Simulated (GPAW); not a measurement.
## Near-edge structure at the C K edge of MgNi3C (Pm-3m)

What does one-electron theory with a core hole give for the C K edge of MgNi3C (Pm-3m)?

Program: GPAW 26.7.0. Level of theory: X-ray absorption from dipole matrix elements to empty bands, plane-wave PAW LDA. Results are calculated unless marked as measured.

Report form: the programs' logs are mostly left out.

## Step 1: The structure

The structure is cubic, space group Pm-3m (No. 221). Conventional cell: a = 3.809 Å, b = 3.809 Å, c = 3.809 Å, α = 90.00°, β = 90.00°, γ = 90.00°. Ni has 2 C at 1.90 Å and 4 Mg at 2.69 Å and 8 Ni at 2.69 Å nearest. Mg has 12 Ni at 2.69 Å nearest. Nearest to C lie 6 Ni at 1.90 Å. Farther neighbours are not listed.

Structure file:

```cif
data_structure
_symmetry_space_group_name_H-M 'P 1'
_symmetry_Int_Tables_number 1
_cell_length_a 3.8089
_cell_length_b 3.8089
_cell_length_c 3.8089
_cell_angle_alpha 90.000
_cell_angle_beta 90.000
_cell_angle_gamma 90.000
_cell_volume 55.26
loop_
_atom_site_label
_atom_site_type_symbol
_atom_site_fract_x
_atom_site_fract_y
_atom_site_fract_z
_atom_site_occupancy
Ni1 Ni 0.50000 0.50000 0.00000 1
Ni2 Ni 0.50000 0.00000 0.50000 1
Ni3 Ni 0.00000 0.50000 0.50000 1
Mg4 Mg 0.00000 0.00000 0.00000 1
C5 C 0.50000 0.50000 0.50000 1
```

## Step 2: Ground state of the crystal

The ground state comes first: it tells whether the system has a gap, which decides how the excited electron is treated.

The input, scf.py:

```python
import numpy as np
from ase import Atoms
from ase.parallel import parprint, paropen
from gpaw import GPAW, PW, FermiDirac, Mixer, MixerDif, setup_paths
from gpaw.test import gen
setup_paths.insert(0, '.')
gen('C', name='nch1s', xcname='LDA', corehole=(1, 0, 0), write_xml=True)
from gpaw.mpi import world
world.barrier()

atoms = Atoms('Ni3MgC',
    cell=[[3.8089, 0, 0],
     [0, 3.8089, 0],
     [0, 0, 3.8089]],
    scaled_positions=[[0.5, 0.5, 0],
     [0.5, 0, 0.5],
     [0, 0.5, 0.5],
     [0, 0, 0],
     [0.5, 0.5, 0.5]],
    magmoms=[2.0, 2.0, 2.0, 0.0, 0.0],
    pbc=True)
atoms.calc = calc = GPAW(legacy_gpaw=True, mode=PW(430), xc='LDA', setups={4: 'nch1s'},
    kpts={'size': (7, 7, 7), 'gamma': True}, occupations=FermiDirac(0.05),
    charge=0, mixer=MixerDif(0.05, 8, 50), maxiter=150,
    convergence={'density': 0.0001}, txt='scf.txt')
energy = atoms.get_potential_energy() + calc.get_reference_energy()
ef = calc.get_fermi_level()
out = dict(energy=energy, fermi=ef, forces=atoms.get_forces().tolist(), magmoms=atoms.get_magnetic_moments().tolist())
parprint(f'all-electron energy {energy:.4f} eV, Fermi level {ef:.4f} eV')
ev = np.array([[calc.get_eigenvalues(k, s) for k in range(len(calc.get_ibz_k_points()))] for s in range(calc.get_number_of_spins())])
out['homo'], out['lumo'], out['counts'] = ev[ev < ef].max(), ev[ev > ef].min(), sorted(set((ev < ef).sum((0, 2)).tolist()))
out['filled'] = (ev[:, 0] < ef).sum(1).tolist()
import json
with paropen('out.json', 'w') as f:
    json.dump(out, f)
```

The run is started by

```sh
$ OMP_NUM_THREADS=1 mpirun -n 4 gpaw python scf.py
```

Elapsed: 25 s, on 4 MPI ranks of Arm Neoverse N1, shared host; peak memory 0.25 GiB; 99 s of CPU time.

The mesh shows no gap, so the system is treated as a metal and the core electron is put at the Fermi level (neutral cell).

## Step 3: Spectrum without a core hole, C atom 5

This cheap baseline ignores the attraction of the hole: it shows the absorber's empty states as they are in the ground state. The data set with a hole of occupation 0 only carries the core orbital.

The absorber has 6 Ni at 1.90 Å (octahedral, site symmetry m-3m).

The input, xas.py:

```python
import numpy as np
from ase import Atoms
from ase.parallel import parprint, paropen
from gpaw import GPAW, PW, FermiDirac, Mixer, MixerDif, setup_paths
from gpaw.test import gen
setup_paths.insert(0, '.')
gen('C', name='nch1s', xcname='LDA', corehole=(1, 0, 0), write_xml=True)
from gpaw.mpi import world
world.barrier()

atoms = Atoms('Ni3MgC',
    cell=[[3.8089, 0, 0],
     [0, 3.8089, 0],
     [0, 0, 3.8089]],
    scaled_positions=[[0.5, 0.5, 0],
     [0.5, 0, 0.5],
     [0, 0.5, 0.5],
     [0, 0, 0],
     [0.5, 0.5, 0.5]],
    magmoms=[2.0, 2.0, 2.0, 0.0, 0.0],
    pbc=True)
atoms.calc = calc = GPAW(legacy_gpaw=True, mode=PW(430), xc='LDA', setups={4: 'nch1s'},
    kpts={'size': (9, 9, 9), 'gamma': True}, occupations=FermiDirac(0.1),
    charge=0, mixer=MixerDif(0.05, 8, 50), maxiter=150,
    convergence={'density': 0.0001}, txt='scf.txt')
energy = atoms.get_potential_energy() + calc.get_reference_energy()
ef = calc.get_fermi_level()
out = dict(energy=energy, fermi=ef, forces=atoms.get_forces().tolist(), magmoms=atoms.get_magnetic_moments().tolist())
parprint(f'all-electron energy {energy:.4f} eV, Fermi level {ef:.4f} eV')
ev = np.array([[calc.get_eigenvalues(k, s) for k in range(len(calc.get_ibz_k_points()))] for s in range(calc.get_number_of_spins())])
out['homo'], out['lumo'], out['counts'] = ev[ev < ef].max(), ev[ev > ef].min(), sorted(set((ev < ef).sum((0, 2)).tolist()))
out['filled'] = (ev[:, 0] < ef).sum(1).tolist()

from ase.units import Ha
from gpaw.xas import dipole_matrix_elements
nb = int(calc.get_number_of_electrons() / 2) + 51
top = nb
nscf = calc.fixed_density(kpts={'size': (7, 7, 7), 'gamma': True},
    convergence={'eigenstates': 1.0}, txt='nscf.txt')
nscf.diagonalize_full_hamiltonian(nbands=nb)
cell = atoms.cell.array
ops = [cell.T @ U.T @ np.linalg.inv(cell.T) for U in nscf.wfs.kd.symmetry.op_scc]
E = np.arange(-25, 34, 0.1)
fwhm = np.interp(E, [4, 25], [0.9, 3.5])
Y, X, zero, highest = 0, 0, 1e9, 1e9
for spin in range(nscf.get_number_of_spins()):
    wfs = nscf.wfs
    A = dipole_matrix_elements(wfs.setups[4])
    eps = np.zeros((wfs.kd.nibzkpts, nb))
    d = np.zeros((3, A.shape[1], wfs.kd.nibzkpts, nb), complex)
    for kpt in wfs.kpt_u:
        if kpt.s == spin and 4 in kpt.P_ani:
            eps[kpt.k] = kpt.eps_n * Ha
            d[:, :, kpt.k] = (kpt.weight * wfs.nspins / 2) ** 0.5 * np.inner(A, kpt.P_ani[4])
    world.sum(eps)
    world.sum(d)
    T = np.einsum('amkn,bmkn->abkn', d, d.conj()).real
    T = sum(np.einsum('ai,ijkn,bj->abkn', R, T, R) for R in ops) / len(ops)
    empty = eps > ef
    zero, highest = min(zero, eps[empty].min()), min(highest, eps[:, top - 1].min())
    lines = [(eps, T, empty)] if spin == 0 else lines + [(eps, T, empty)]
for eps, T, empty in lines:
    f = np.einsum('aakn->akn', T).reshape(3, -1)
    x = eps.ravel() - zero
    w = np.interp(x, E, fwhm) / 2.35482
    g = np.exp(-0.5 * ((E[:, None] - x) / w) ** 2) / (w * (2 * np.pi) ** 0.5)
    Y = Y + (f * empty.ravel()) @ g.T
    X = X + (f * ~empty.ravel()) @ g.T
out.update(E=E.round(2).tolist(), xas=Y.tolist(), xes=X.tolist(), zero=zero, valid=highest - zero, nk=len(eps), nb=nb)
for i in range(0, len(E), 10):
    parprint(f'{E[i]:7.2f}', *(f'{v:10.3e}' for v in Y[:, i]))
import json
with paropen('out.json', 'w') as f:
    json.dump(out, f)
```

The run is started by

```sh
$ OMP_NUM_THREADS=1 mpirun -n 4 gpaw python xas.py
```

Elapsed: 2 min, on 4 MPI ranks; peak memory 0.43 GiB.

The C K spectrum, C atom 5, no core hole (energy from the lowest empty level; intensity scaled to a mean of 1 over the first 20 eV):

```tsv
E (eV)	intensity
-2.00	0.00
-1.25	0.00
-0.50	0.14
0.25	1.09
1.00	1.13
1.75	0.40
2.50	0.58
3.25	1.25
4.00	2.09
4.75	1.67
5.50	1.33
6.25	1.07
7.00	1.68
7.75	1.95
8.50	1.52
9.25	0.89
10.00	0.35
10.75	0.24
11.50	0.23
12.25	0.25
13.00	0.28
13.75	0.35
14.50	0.50
15.25	0.78
16.00	1.14
16.75	1.44
17.50	1.51
18.25	1.33
19.00	1.04
19.75	0.87
20.50	0.85
21.25	0.89
22.00	0.89
22.75	0.84
23.50	0.76
24.25	0.71
25.00	0.69
25.75	0.69
26.50	0.68
27.25	0.64
28.00	0.59
28.75	0.52
29.50	0.44
30.25	0.37
31.00	0.33
31.75	0.33
```

Main maxima below 24 eV (height): 0.6 eV (1.35), 4.2 eV (2.17), 7.6 eV (1.98), 17.3 eV (1.52) and 21.6 eV (0.90). A K edge sees empty p states; the first features are C p mixed into the empty d states of the Ni neighbours, and the broad ones above probably into the cations' higher empty bands.

The same matrix elements for filled bands give the C K emission of C atom 5 (ground-state approximation; energy from the lowest empty level, largest value 1):

```tsv
E (eV)	emission
-24.00	0.00
-23.25	0.00
-22.50	0.00
-21.75	0.00
-21.00	0.00
-20.25	0.00
-19.50	0.00
-18.75	0.00
-18.00	0.00
-17.25	0.00
-16.50	0.00
-15.75	0.00
-15.00	0.00
-14.25	0.00
-13.50	0.00
-12.75	0.00
-12.00	0.01
-11.25	0.00
-10.50	0.00
-9.75	0.00
-9.00	0.00
-8.25	0.00
-7.50	0.30
-6.75	0.97
-6.00	0.79
-5.25	0.90
-4.50	0.87
-3.75	0.27
-3.00	0.22
-2.25	0.11
-1.50	0.08
-0.75	0.13
0.00	0.25
0.75	0.02
1.50	0.00
2.25	0.00
3.00	0.00
```

Emission maxima: -6.6 eV (0.97), -5.0 eV (1.00) and -0.2 eV (0.28).

## Step 4: Reference energy of the supercell

The photon energy needs a difference of total energies, so the cell and mesh of the coming hole run are first run without a hole.

Changes to scf.py since step 2:

```diff
@@ -10,15 +10,30 @@
 
-atoms = Atoms('Ni3MgC',
-    cell=[[3.8089, 0, 0],
-     [0, 3.8089, 0],
-     [0, 0, 3.8089]],
-    scaled_positions=[[0.5, 0.5, 0],
+atoms = Atoms('Ni12Mg4C4',
+    cell=[[3.8089, 3.8089, 3.8089],
+     [-3.8089, 3.8089, -3.8089],
+     [-3.8089, -3.8089, 3.8089]],
+    scaled_positions=[[0.25, 0, 0.75],
+     [0.25, 0.5, 0.25],
+     [0.75, 0, 0.25],
+     [0.75, 0.5, 0.75],
+     [0.25, 0.75, 0],
+     [0.25, 0.25, 0.5],
+     [0.75, 0.75, 0.5],
+     [0.75, 0.25, 0],
+     [0.5, 0.25, 0.25],
+     [0.5, 0.75, 0.75],
+     [0, 0.25, 0.75],
+     [0, 0.75, 0.25],
+     [0, 0, 0],
+     [0, 0.5, 0.5],
      [0.5, 0, 0.5],
-     [0, 0.5, 0.5],
-     [0, 0, 0],
-     [0.5, 0.5, 0.5]],
-    magmoms=[2.0, 2.0, 2.0, 0.0, 0.0],
+     [0.5, 0.5, 0],
+     [0.5, 0, 0],
+     [0.5, 0.5, 0.5],
+     [0, 0, 0.5],
+     [0, 0.5, 0]],
+    magmoms=[2.0, 2.0, 2.0, 2.0, 2.0, 2.0, 2.0, 2.0, 2.0, 2.0, 2.0, 2.0, 0.0, 0.0, 0.0, 0.0, 0.0, 0.0, 0.0, 0.0],
     pbc=True)
-atoms.calc = calc = GPAW(legacy_gpaw=True, mode=PW(430), xc='LDA', setups={4: 'nch1s'},
-    kpts={'size': (7, 7, 7), 'gamma': True}, occupations=FermiDirac(0.05),
+atoms.calc = calc = GPAW(legacy_gpaw=True, mode=PW(430), xc='LDA', setups={16: 'nch1s'},
+    kpts={'size': (4, 4, 4), 'gamma': True}, occupations=FermiDirac(0.1),
     charge=0, mixer=MixerDif(0.05, 8, 50), maxiter=150,
```

The run is started by

```sh
$ OMP_NUM_THREADS=1 mpirun -n 4 gpaw python scf.py
```

It took 7 min on 4 MPI ranks; peak memory 0.66 GiB.

Reference energy: -521543.349 eV with the cores included.

## Step 5: Spectrum with XCH, C atom 5

The holes are 6.6 Å apart. In GPAW the data set carries the hole's charge, so charge=0 means a charged cell and charge=-1 a neutral one. The excited electron is kept in the cell, where it fills the lowest empty states and screens the hole. After the field has converged, empty bands are computed with the density fixed and the dipole matrix elements are summed.

The input, xas.py:

```python
import numpy as np
from ase import Atoms
from ase.parallel import parprint, paropen
from gpaw import GPAW, PW, FermiDirac, Mixer, MixerDif, setup_paths
from gpaw.test import gen
setup_paths.insert(0, '.')
gen('C', name='fch1s', xcname='LDA', corehole=(1, 0, 1), write_xml=True)
from gpaw.mpi import world
world.barrier()

atoms = Atoms('Ni12Mg4C4',
    cell=[[3.8089, 3.8089, 3.8089],
     [-3.8089, 3.8089, -3.8089],
     [-3.8089, -3.8089, 3.8089]],
    scaled_positions=[[0.25, 0, 0.75],
     [0.25, 0.5, 0.25],
     [0.75, 0, 0.25],
     [0.75, 0.5, 0.75],
     [0.25, 0.75, 0],
     [0.25, 0.25, 0.5],
     [0.75, 0.75, 0.5],
     [0.75, 0.25, 0],
     [0.5, 0.25, 0.25],
     [0.5, 0.75, 0.75],
     [0, 0.25, 0.75],
     [0, 0.75, 0.25],
     [0, 0, 0],
     [0, 0.5, 0.5],
     [0.5, 0, 0.5],
     [0.5, 0.5, 0],
     [0.5, 0, 0],
     [0.5, 0.5, 0.5],
     [0, 0, 0.5],
     [0, 0.5, 0]],
    magmoms=[2.0, 2.0, 2.0, 2.0, 2.0, 2.0, 2.0, 2.0, 2.0, 2.0, 2.0, 2.0, 0.0, 0.0, 0.0, 0.0, 0.0, 0.0, 0.0, 0.0],
    pbc=True)
atoms.calc = calc = GPAW(legacy_gpaw=True, mode=PW(430), xc='LDA', setups={16: 'fch1s'},
    kpts={'size': (4, 4, 4), 'gamma': True}, occupations=FermiDirac(0.1),
    charge=-1, mixer=MixerDif(0.05, 8, 50), maxiter=150,
    convergence={'density': 0.0001}, txt='scf.txt')
energy = atoms.get_potential_energy() + calc.get_reference_energy()
ef = calc.get_fermi_level()
out = dict(energy=energy, fermi=ef, forces=atoms.get_forces().tolist(), magmoms=atoms.get_magnetic_moments().tolist())
parprint(f'all-electron energy {energy:.4f} eV, Fermi level {ef:.4f} eV')
ev = np.array([[calc.get_eigenvalues(k, s) for k in range(len(calc.get_ibz_k_points()))] for s in range(calc.get_number_of_spins())])
out['homo'], out['lumo'], out['counts'] = ev[ev < ef].max(), ev[ev > ef].min(), sorted(set((ev < ef).sum((0, 2)).tolist()))
out['filled'] = (ev[:, 0] < ef).sum(1).tolist()

from ase.units import Ha
from gpaw.xas import dipole_matrix_elements
nb = int(calc.get_number_of_electrons() / 2) + 194
top, nb = nb, nb + 8 + nb // 12
nscf = calc.fixed_density(kpts={'size': (5, 5, 5), 'gamma': True}, nbands=nb,
    convergence={'bands': top, 'eigenstates': 1e-5}, maxiter=60, txt='nscf.txt')
cell = atoms.cell.array
ops = [cell.T @ U.T @ np.linalg.inv(cell.T) for U in nscf.wfs.kd.symmetry.op_scc]
E = np.arange(-6, 34, 0.1)
fwhm = np.interp(E, [4, 25], [0.9, 3.5])
Y, X, zero, highest = 0, 0, 1e9, 1e9
for spin in range(nscf.get_number_of_spins()):
    wfs = nscf.wfs
    A = dipole_matrix_elements(wfs.setups[16])
    eps = np.zeros((wfs.kd.nibzkpts, nb))
    d = np.zeros((3, A.shape[1], wfs.kd.nibzkpts, nb), complex)
    for kpt in wfs.kpt_u:
        if kpt.s == spin and 16 in kpt.P_ani:
            eps[kpt.k] = kpt.eps_n * Ha
            d[:, :, kpt.k] = (kpt.weight * wfs.nspins / 2) ** 0.5 * np.inner(A, kpt.P_ani[16])
    world.sum(eps)
    world.sum(d)
    T = np.einsum('amkn,bmkn->abkn', d, d.conj()).real
    T = sum(np.einsum('ai,ijkn,bj->abkn', R, T, R) for R in ops) / len(ops)
    empty = eps > ef
    zero, highest = min(zero, eps[empty].min()), min(highest, eps[:, top - 1].min())
    lines = [(eps, T, empty)] if spin == 0 else lines + [(eps, T, empty)]
for eps, T, empty in lines:
    f = np.einsum('aakn->akn', T).reshape(3, -1)
    x = eps.ravel() - zero
    w = np.interp(x, E, fwhm) / 2.35482
    g = np.exp(-0.5 * ((E[:, None] - x) / w) ** 2) / (w * (2 * np.pi) ** 0.5)
    Y = Y + (f * empty.ravel()) @ g.T
    X = X + (f * ~empty.ravel()) @ g.T
out.update(E=E.round(2).tolist(), xas=Y.tolist(), xes=X.tolist(), zero=zero, valid=highest - zero, nk=len(eps), nb=nb)
for i in range(0, len(E), 10):
    parprint(f'{E[i]:7.2f}', *(f'{v:10.3e}' for v in Y[:, i]))
import json
with paropen('out.json', 'w') as f:
    json.dump(out, f)
```

The run is started by

```sh
$ OMP_NUM_THREADS=1 mpirun -n 4 gpaw python xas.py
```

Elapsed: 24 min, on 4 MPI ranks; peak memory 1.1 GiB; 1.6 h of CPU time.

The C K spectrum, C atom 5, excited-electron core hole (neutral cell) (energy from the lowest empty level; intensity scaled to a mean of 1 over the first 20 eV):

```tsv
E (eV)	intensity
-2.0	0.00
-1.5	0.00
-1.0	0.01
-0.5	0.14
0.0	0.87
0.5	1.51
1.0	0.92
1.5	0.51
2.0	0.84
2.5	1.59
3.0	2.41
3.5	2.48
4.0	1.84
4.5	1.19
5.0	1.05
5.5	1.11
6.0	1.29
6.5	1.55
7.0	1.55
7.5	1.37
8.0	1.11
8.5	0.76
9.0	0.42
9.5	0.22
10.0	0.15
10.5	0.16
11.0	0.19
11.5	0.24
12.0	0.28
12.5	0.34
13.0	0.41
13.5	0.53
14.0	0.70
14.5	0.92
15.0	1.15
15.5	1.35
16.0	1.49
16.5	1.51
17.0	1.41
17.5	1.23
18.0	1.02
18.5	0.84
19.0	0.74
19.5	0.70
20.0	0.71
20.5	0.74
21.0	0.75
21.5	0.74
22.0	0.71
22.5	0.67
23.0	0.62
23.5	0.58
24.0	0.56
24.5	0.55
25.0	0.55
25.5	0.55
26.0	0.54
26.5	0.53
27.0	0.50
27.5	0.48
28.0	0.45
28.5	0.41
29.0	0.38
29.5	0.35
30.0	0.33
30.5	0.31
31.0	0.31
31.5	0.32
32.0	0.34
```

Main maxima below 24 eV (height): 0.5 eV (1.51), 3.3 eV (2.58), 6.7 eV (1.59), 16.3 eV (1.52) and 21.1 eV (0.75). 

The total-energy difference is 279.79 eV.

## Step 6: Cell without a hole, the energy reference

The cell and mesh change for the next run, so it gets a reference energy of its own.

The input, scf.py:

```python
import numpy as np
from ase import Atoms
from ase.parallel import parprint, paropen
from gpaw import GPAW, PW, FermiDirac, Mixer, MixerDif, setup_paths
from gpaw.test import gen
setup_paths.insert(0, '.')
gen('C', name='nch1s', xcname='LDA', corehole=(1, 0, 0), write_xml=True)
from gpaw.mpi import world
world.barrier()

atoms = Atoms('Ni3MgC',
    cell=[[3.8089, 0, 0],
     [0, 3.8089, 0],
     [0, 0, 3.8089]],
    scaled_positions=[[0.5, 0.5, 0],
     [0.5, 0, 0.5],
     [0, 0.5, 0.5],
     [0, 0, 0],
     [0.5, 0.5, 0.5]],
    magmoms=[2.0, 2.0, 2.0, 0.0, 0.0],
    pbc=True)
atoms.calc = calc = GPAW(legacy_gpaw=True, mode=PW(430), xc='LDA', setups={4: 'nch1s'},
    kpts={'size': (6, 6, 6), 'gamma': True}, occupations=FermiDirac(0.1),
    charge=0, mixer=MixerDif(0.05, 8, 50), maxiter=150,
    convergence={'density': 0.0001}, txt='scf.txt')
energy = atoms.get_potential_energy() + calc.get_reference_energy()
ef = calc.get_fermi_level()
out = dict(energy=energy, fermi=ef, forces=atoms.get_forces().tolist(), magmoms=atoms.get_magnetic_moments().tolist())
parprint(f'all-electron energy {energy:.4f} eV, Fermi level {ef:.4f} eV')
ev = np.array([[calc.get_eigenvalues(k, s) for k in range(len(calc.get_ibz_k_points()))] for s in range(calc.get_number_of_spins())])
out['homo'], out['lumo'], out['counts'] = ev[ev < ef].max(), ev[ev > ef].min(), sorted(set((ev < ef).sum((0, 2)).tolist()))
out['filled'] = (ev[:, 0] < ef).sum(1).tolist()
import json
with paropen('out.json', 'w') as f:
    json.dump(out, f)
```

The run is started by

```sh
$ OMP_NUM_THREADS=1 mpirun -n 4 gpaw python scf.py
```

Wall time 23 s (4 MPI ranks); peak memory 0.25 GiB; 90 s of CPU time.

## Step 7: Spectrum with XCH, C atom 5

A smaller cell brings the holes closer; here they are 3.8 Å apart.

Changed against the first core-hole run: supercell atoms from 20 to 5; the field's mesh follows (4×4×4 to 6×6×6).

Changes to xas.py since step 5:

```diff
@@ -10,30 +10,15 @@
 
-atoms = Atoms('Ni12Mg4C4',
-    cell=[[3.8089, 3.8089, 3.8089],
-     [-3.8089, 3.8089, -3.8089],
-     [-3.8089, -3.8089, 3.8089]],
-    scaled_positions=[[0.25, 0, 0.75],
-     [0.25, 0.5, 0.25],
-     [0.75, 0, 0.25],
-     [0.75, 0.5, 0.75],
-     [0.25, 0.75, 0],
-     [0.25, 0.25, 0.5],
-     [0.75, 0.75, 0.5],
-     [0.75, 0.25, 0],
-     [0.5, 0.25, 0.25],
-     [0.5, 0.75, 0.75],
-     [0, 0.25, 0.75],
-     [0, 0.75, 0.25],
+atoms = Atoms('Ni3MgC',
+    cell=[[3.8089, 0, 0],
+     [0, 3.8089, 0],
+     [0, 0, 3.8089]],
+    scaled_positions=[[0.5, 0.5, 0],
+     [0.5, 0, 0.5],
+     [0, 0.5, 0.5],
      [0, 0, 0],
-     [0, 0.5, 0.5],
-     [0.5, 0, 0.5],
-     [0.5, 0.5, 0],
-     [0.5, 0, 0],
-     [0.5, 0.5, 0.5],
-     [0, 0, 0.5],
-     [0, 0.5, 0]],
-    magmoms=[2.0, 2.0, 2.0, 2.0, 2.0, 2.0, 2.0, 2.0, 2.0, 2.0, 2.0, 2.0, 0.0, 0.0, 0.0, 0.0, 0.0, 0.0, 0.0, 0.0],
+     [0.5, 0.5, 0.5]],
+    magmoms=[2.0, 2.0, 2.0, 0.0, 0.0],
     pbc=True)
-atoms.calc = calc = GPAW(legacy_gpaw=True, mode=PW(430), xc='LDA', setups={16: 'fch1s'},
-    kpts={'size': (4, 4, 4), 'gamma': True}, occupations=FermiDirac(0.1),
+atoms.calc = calc = GPAW(legacy_gpaw=True, mode=PW(430), xc='LDA', setups={4: 'fch1s'},
+    kpts={'size': (6, 6, 6), 'gamma': True}, occupations=FermiDirac(0.1),
     charge=-1, mixer=MixerDif(0.05, 8, 50), maxiter=150,
@@ -50,6 +35,7 @@
 from gpaw.xas import dipole_matrix_elements
-nb = int(calc.get_number_of_electrons() / 2) + 194
-top, nb = nb, nb + 8 + nb // 12
-nscf = calc.fixed_density(kpts={'size': (5, 5, 5), 'gamma': True}, nbands=nb,
-    convergence={'bands': top, 'eigenstates': 1e-5}, maxiter=60, txt='nscf.txt')
+nb = int(calc.get_number_of_electrons() / 2) + 51
+top = nb
+nscf = calc.fixed_density(kpts={'size': (7, 7, 7), 'gamma': True},
+    convergence={'eigenstates': 1.0}, txt='nscf.txt')
+nscf.diagonalize_full_hamiltonian(nbands=nb)
 cell = atoms.cell.array
@@ -61,3 +47,3 @@
     wfs = nscf.wfs
-    A = dipole_matrix_elements(wfs.setups[16])
+    A = dipole_matrix_elements(wfs.setups[4])
     eps = np.zeros((wfs.kd.nibzkpts, nb))
@@ -65,5 +51,5 @@
     for kpt in wfs.kpt_u:
-        if kpt.s == spin and 16 in kpt.P_ani:
+        if kpt.s == spin and 4 in kpt.P_ani:
             eps[kpt.k] = kpt.eps_n * Ha
-            d[:, :, kpt.k] = (kpt.weight * wfs.nspins / 2) ** 0.5 * np.inner(A, kpt.P_ani[16])
+            d[:, :, kpt.k] = (kpt.weight * wfs.nspins / 2) ** 0.5 * np.inner(A, kpt.P_ani[4])
     world.sum(eps)
```

The run is started by

```sh
$ OMP_NUM_THREADS=1 mpirun -n 4 gpaw python xas.py
```

Run time: 1.7 min. Hardware: 4 MPI ranks; peak memory 0.43 GiB.

These settings depart from the first run's and aren't meant as converged.

The scaled spectrum changes by 23 % r.m.s. The highest intensity below 16 eV goes from 3.3 eV (2.58) to 3.1 eV (2.72).

```tsv
E (eV)	first run	this run
-2.0	0.00	0.00
-0.5	0.14	0.16
1.0	0.92	0.53
2.5	1.59	2.21
4.0	1.84	1.46
5.5	1.11	1.22
7.0	1.55	1.73
8.5	0.76	0.30
10.0	0.15	0.19
11.5	0.24	0.27
13.0	0.41	0.46
14.5	0.92	0.97
16.0	1.49	1.50
17.5	1.23	1.12
19.0	0.74	0.73
20.5	0.74	0.84
22.0	0.71	0.69
23.5	0.58	0.55
25.0	0.55	0.57
26.5	0.53	0.54
28.0	0.45	0.44
29.5	0.35	0.32
31.0	0.31	0.30
```

(Continued in part 2 of 2.)

[Logs are printed without paths, hosts, clocks, repeated set-up lines and the standing remarks that a program may print on its own settings, such as how far it seeks lower states.]

[Hosts, paths, dates, database ids (printed as entryN), source tags and the programs' standing remarks are cut or masked in the printed files.]

[Lists of maxima count a maximum above −3 eV only where it reaches 4 % of the highest in the window and stands out from its surroundings by 2 % of it (1.5 % where it reaches 55 %); shoulders and weaker maxima are passed over, and of the rest the first, up to two pre-edge ones and the few strongest are named.]
